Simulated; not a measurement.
```cif
data_namg3tlfe3
_symmetry_space_group_name_H-M 'Amm2'
_symmetry_Int_Tables_number 38
_cell_length_a 4.5361
_cell_length_b 7.0470
_cell_length_c 9.3787
_cell_angle_alpha 90.000
_cell_angle_beta 90.000
_cell_angle_gamma 90.000
_cell_volume 299.80
loop_
_atom_site_label
_atom_site_type_symbol
_atom_site_symmetry_multiplicity
_atom_site_Wyckoff_symbol
_atom_site_fract_x
_atom_site_fract_y
_atom_site_fract_z
_atom_site_occupancy
Tl1 Tl 2 a 0.00000 0.50000 0.31723 1
Fe1 Fe 2 b 0.50000 0.50000 0.66462 1
Fe2 Fe 4 d 0.00000 0.16384 0.10827 1
Mg1 Mg 4 e 0.50000 0.22767 0.90424 1
Mg2 Mg 2 a 0.00000 0.50000 0.87217 1
Na1 Na 2 b 0.50000 0.50000 0.12306 1
_calc_subject 'NaMg3TlFe3: relaxing a made-up structure'
_calc_method 'DFT, PBE, plane-wave PAW, files of the set soft_1, scalar-relativistic, ferromagnetic start, cell and ions relaxed at zero pressure; PAW set soft_1 (and 1 further level or step)'
_calc_program 'unnamed code'
_calc_settings_of_one_run 'cutoff 420 eV, 6×5×5 k-mesh, Fermi-Dirac occupations, smearing width 0.05 eV, collinear spin, PAW set soft 1, starting moments 0 3 3 3 0 0 0 0 μB'
_calc_cost '2 runs, 9.7 min in all on 4 threads of Intel Xeon Platinum 8375C at 2.90GHz (Ice Lake), shared host (the runs of this entry)'
_calc_notes 'The run is spin-polarised, with a total moment of 7.80 μB a cell (absolute 8.93). Bands cross the Fermi level, so it is a metal or semimetal at this level. Spin-orbit coupling is left out, which can matter for elements this heavy.'
_calc_space_group_relaxed 'Amm2'
_calc_conventional_cell 'a = 4.536, b = 7.047, c = 9.379 Å; α = 90.0°, β = 90.0°, γ = 90.0°'
_calc_volume_per_atom '18.74 Å³ (guess 20.73)'
_calc_total_moment '7.80 μB in the cell of 8 atoms'
```

[Logs are printed without paths, hosts, clocks, repeated set-up lines and the standing remarks that a program may print on its own settings, such as how far it seeks lower states.]

[Hosts, paths, dates, database ids (printed as entryN), source tags and the programs' standing remarks are cut or masked in the printed files.]
